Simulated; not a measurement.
# Simulated STM of Co monolayer on Mo(110), started antiferromagnetic, part 2 of 2

What would an STM show on Co monolayer on Mo(110), started antiferromagnetic at several biases?

Plane-wave DFT, PBE, built-in PAW (the session's first sound run).

So far. Step 2 (Relaxation): The work function of the upper face is 4.28 eV.

In doubt: warnings of the run leave room for a lower electronic state (step 4), so energies may not be the lowest and differences between runs may mislead.

### 3. Images and spectra (continued)

Band density in the ca plane at fractional y = 0.000, with atoms of Mo and Co within 0.2 Å of it.

Values in units of 1e-1 Å⁻³, 7 rows by 16 columns, each cell a mean:
```
0.4 0.2 0.0 0.0 0.1 0.1 0.0 0.0 1.0 2.2 0.1 0.0 0.0 0.0 0.0 0.0
0.1 0.0 0.0 0.0 0.0 0.0 0.0 0.1 0.1 0.1 0.0 0.0 0.0 0.0 0.0 0.0
0.1 0.1 0.2 0.1 0.0 0.0 0.1 0.2 0.0 0.0 0.0 0.0 0.0 0.0 0.0 0.0
0.1 0.1 0.2 0.2 0.0 0.0 0.2 0.2 0.1 0.0 0.0 0.0 0.0 0.0 0.0 0.0
0.1 0.0 0.1 0.1 0.0 0.0 0.1 0.1 0.0 0.0 0.0 0.0 0.0 0.0 0.0 0.0
0.2 0.1 0.0 0.0 0.1 0.1 0.0 0.0 0.2 0.3 0.0 0.0 0.0 0.0 0.0 0.0
0.4 0.2 0.0 0.0 0.2 0.2 0.0 0.0 1.6 3.9 0.1 0.0 0.0 0.0 0.0 0.0
```
Columns run along c (16.0 Å, from fractional 0.32 to 0.94 of the cell), rows up along a (4.5 Å). Atoms in or near the plane, at fractional coordinates: Mo at (0.33, 0.00), Mo at (0.42, 0.50), Mo at (0.51, 0.00), Mo at (0.59, 0.50), Co at (0.67, 0.00).

Band density in the ca plane at fractional y = 0.000, with atoms of Mo and Co within 0.2 Å of it.

Ten steps, logarithmic in the rise over the least value, from '0' (0.0 Å⁻³) to '9' (4.8 Å⁻³), each cell a mean:
```
22321000000122211000001488521000000000000000
12210000000001100000001245310000000000000000
11000000000000000000000112110000000000000000
11000001100000000011110000000000000000000000
11000011110000000012211000000000000000000000
10000112210000000112221000000000000000000000
11000112110000000112221000000000000000000000
11000011110000000011110000000000000000000000
11000000000000000001100011100000000000000000
11100000000001100000000233210000000000000000
22321000000012111000001367420000000000000000
23321000000122221000001499621000000000000000
```
Columns run along c (16.0 Å, from fractional 0.32 to 0.94 of the cell), rows up along a (4.5 Å). Atoms in or near the plane, at fractional coordinates: Mo at (0.33, 0.00), Mo at (0.42, 0.50), Mo at (0.51, 0.00), Mo at (0.59, 0.50), Co at (0.67, 0.00).

By hand: a state at energy E under a flat barrier decays with κ = 0.512 √(barrier in eV) Å⁻¹. For the window at +0.2 V the mean barrier is 4.27 − (+0.10) = 4.17 eV, so κ = 1.05 Å⁻¹ for states at the zone centre; the fit gives 1.15 Å⁻¹. It is larger, as for states with momentum along the surface, which decay faster.

Over the biases and setpoints the corrugation runs from 0.0027 to 0.065 Å.

### 4. Varying the input

A run with a changed input: it repeats the earlier run that gave the images with kpoints.mp_grid.grid from [14, 20, 1] to [4, 5, 1]; its output block differs too.

Contents of input.yaml:

```yaml
crystal:
  lattice:
    - [4.4547727215, 0.0, 0.0]
    - [0.0, 3.15, 0.0]
    - [0.0, 0.0, 25.66655784]
  atoms:
    - { symbol: Mo, position: [0.0, 0.0, 0.3311702353] }
    - { symbol: Mo, position: [0.5, 0.5, 0.3311702353] }
    - { symbol: Mo, position: [0.0, 0.5, 0.4179518901] }
    - { symbol: Mo, position: [0.5, 0.0, 0.4179518901] }
    - { symbol: Mo, position: [0.0, 0.0, 0.5052798792] }
    - { symbol: Mo, position: [0.5, 0.5, 0.5052799793] }
    - { symbol: Mo, position: [0.0, 0.5, 0.5928788731] }
    - { symbol: Mo, position: [0.5, 0.0, 0.5928789577] }
    - { symbol: Co, position: [0.0, 0.0, 0.6651327802], spin: 3.0 }
    - { symbol: Co, position: [0.5, 0.5, 0.6651328251], spin: -3.0 }
magnetization:
  spin_polarized: true
kpoints:
  mp_grid: { grid: [4, 5, 1] }
hamiltonian:
  xc: pbe
scf:
  occupations: { method: fermi_dirac, width: 0.05 }
  convergence: { dr2_threshold: 1.0e-09 }
  n_extra_bands: 22
efield:
  axis: 3
  dipole_correction: true
  ramp_position: 0.97
  ramp_width: 0.06
output:
  band_densities: [{ e_range: [-0.7, 0] }, { e_range: [0, 0.7] }]
  write_potential: true
  write_density: true
  volumetric_format: npy
```

Started as:

```
dft run input.yaml --threads 4 --pin off --max-ram 6144MiB --backend cpu --events-out ev --progress --plain --runs-dir out
```

Wall time 42 s (4 threads of Intel Xeon Platinum 8488C (Sapphire Rapids), shared host); peak memory 1.4 GiB; 2.7 min of CPU time.

```csv
quantity,this run,earlier run,difference
"work function, upper face (eV)",4.310,4.270,0.040
"work function, lower face (eV)",4.548,4.612,-0.064
dipole along the normal (e·Å),0.01850,0.02653,-0.0080
decay constant at -0.7 V (Å⁻¹),1.172,1.170,0.0020
"corrugation at -0.7 V, setpoint from 3 Å (Å)",0.04587,0.04149,0.0044
"corrugation at -0.7 V, setpoint from 3 Å, polarised tip (Å)",0.2051,0.1803,0.025
decay constant at +0.7 V (Å⁻¹),1.041,1.026,0.016
"corrugation at +0.7 V, setpoint from 3 Å (Å)",0.04772,0.05340,-0.0057
```

What moves beyond 0.01 in its unit (for the dipole 0.5 % and 5e-5 e·Å, for corrugations under 0.1 Å a tenth of their size): dipole along the normal (-0.00804 e·Å), work function, lower face (-0.064 eV), work function, upper face (+0.0396 eV), corrugation at -0.7 V, setpoint from 3 Å, polarised tip (+0.0247 Å) and decay constant at +0.7 V (+0.0159 Å⁻¹), among others.

The change shows in the results, which are not taken further.

### 5. Varying the input

Another changed input: it repeats the earlier run that gave the images with efield.dipole_correction from true to false and efield.amplitude to 0.1; its output block differs too.

Edit input.yaml of step 4 so:

```diff
@@ -19,3 +19,3 @@
 kpoints:
-  mp_grid: { grid: [4, 5, 1] }
+  mp_grid: { grid: [14, 20, 1] }
 hamiltonian:
@@ -28,5 +28,6 @@
   axis: 3
-  dipole_correction: true
+  dipole_correction: false
   ramp_position: 0.97
   ramp_width: 0.06
+  amplitude: 0.1
 output:
```

Run time: 6.3 min. Hardware: 4 threads; peak memory 5.6 GiB; 25 min of CPU time.

```csv
quantity,this run,earlier run,difference
dipole along the normal (e·Å),0.2320,0.02653,0.21
decay constant at -0.7 V (Å⁻¹),1.246,1.170,0.076
"corrugation at -0.7 V, setpoint from 3 Å (Å)",0.04053,0.04149,-9.6e-4
"corrugation at -0.7 V, setpoint from 3 Å, polarised tip (Å)",0.1766,0.1803,-0.0037
decay constant at +0.7 V (Å⁻¹),1.117,1.026,0.092
"corrugation at +0.7 V, setpoint from 3 Å (Å)",0.05389,0.05340,4.9e-4
```

The applied field differs between the two, so the dipoles differ in any case.

With the dipole correction off, the periodic images add a field of their own to the typed one.

Besides the dipole, what moves beyond 0.01 in its unit (for the dipole 0.5 % and 5e-5 e·Å, for corrugations under 0.1 Å a tenth of their size): decay constant at +0.7 V (+0.0917 Å⁻¹) and decay constant at -0.7 V (+0.0763 Å⁻¹).

These numbers are not those of the isolated slab.

### 6. Outcome

```
work function                                                         : 4.27 eV
filled states, sample bias -0.2 V, setpoint the mean density at 3 Å   : corrugation 0.056 Å, highest over Co
filled states, sample bias -0.2 V, setpoint the mean density at 4.5 Å : corrugation 0.0044 Å, too flat to name a site
filled states, sample bias -0.7 V, setpoint the mean density at 3 Å   : corrugation 0.041 Å, highest over Co
filled states, sample bias -0.7 V, setpoint the mean density at 4.5 Å : corrugation 0.0044 Å, too flat to name a site
filled states, sample bias -1.5 V, setpoint the mean density at 3 Å   : corrugation 0.019 Å, highest 0.9 Å off the nearest upper atom (Co)
filled states, sample bias -1.5 V, setpoint the mean density at 4.5 Å : corrugation 0.0027 Å, too flat to name a site
empty states, sample bias +0.2 V, setpoint the mean density at 3 Å    : corrugation 0.065 Å, highest over Co
empty states, sample bias +0.2 V, setpoint the mean density at 4.5 Å  : corrugation 0.0096 Å, too flat to name a site
empty states, sample bias +0.7 V, setpoint the mean density at 3 Å    : corrugation 0.053 Å, highest over Co
empty states, sample bias +0.7 V, setpoint the mean density at 4.5 Å  : corrugation 0.0057 Å, too flat to name a site
empty states, sample bias +1.5 V, setpoint the mean density at 3 Å    : corrugation 0.059 Å, highest over Co
empty states, sample bias +1.5 V, setpoint the mean density at 4.5 Å  : corrugation 0.0069 Å, too flat to name a site
```

The bright spots lie over Co or, by bias and height, over a point to the side of Co in the filled states and over Co in the empty states, with corrugations from 0.0027 to 0.065 Å. Between 3 and 5 Å the density falls as exp(−2κz) with κ from 0.96 to 1.20 Å⁻¹, so the current drops by a factor of 6.9 to 11 per ångström. A spin-polarised tip changes the corrugation; over all biases run the largest change is from 0.041 to 0.18 Å. Atoms of opposite moment, alike to a plain tip, then look different. The Tersoff-Hamann model takes an s-wave tip and leaves out forces between tip and sample. The in-plane cell was held at the value typed in, not relaxed. The program found another magnetic order that lies lower in at least one run, so the order shown is not the ground state. Spin-orbit coupling is left out, which matters for the bands of elements this heavy. The program flags that a lower electronic or magnetic state may exist in some of these runs, so differences between them are in doubt.

[Logs are printed without paths, hosts, clocks, repeated set-up lines and the standing remarks that a program may print on its own settings, such as how far it seeks lower states.]

[Hosts, paths, dates, database ids (printed as entryN), source tags and the programs' standing remarks are cut or masked in the printed files.]
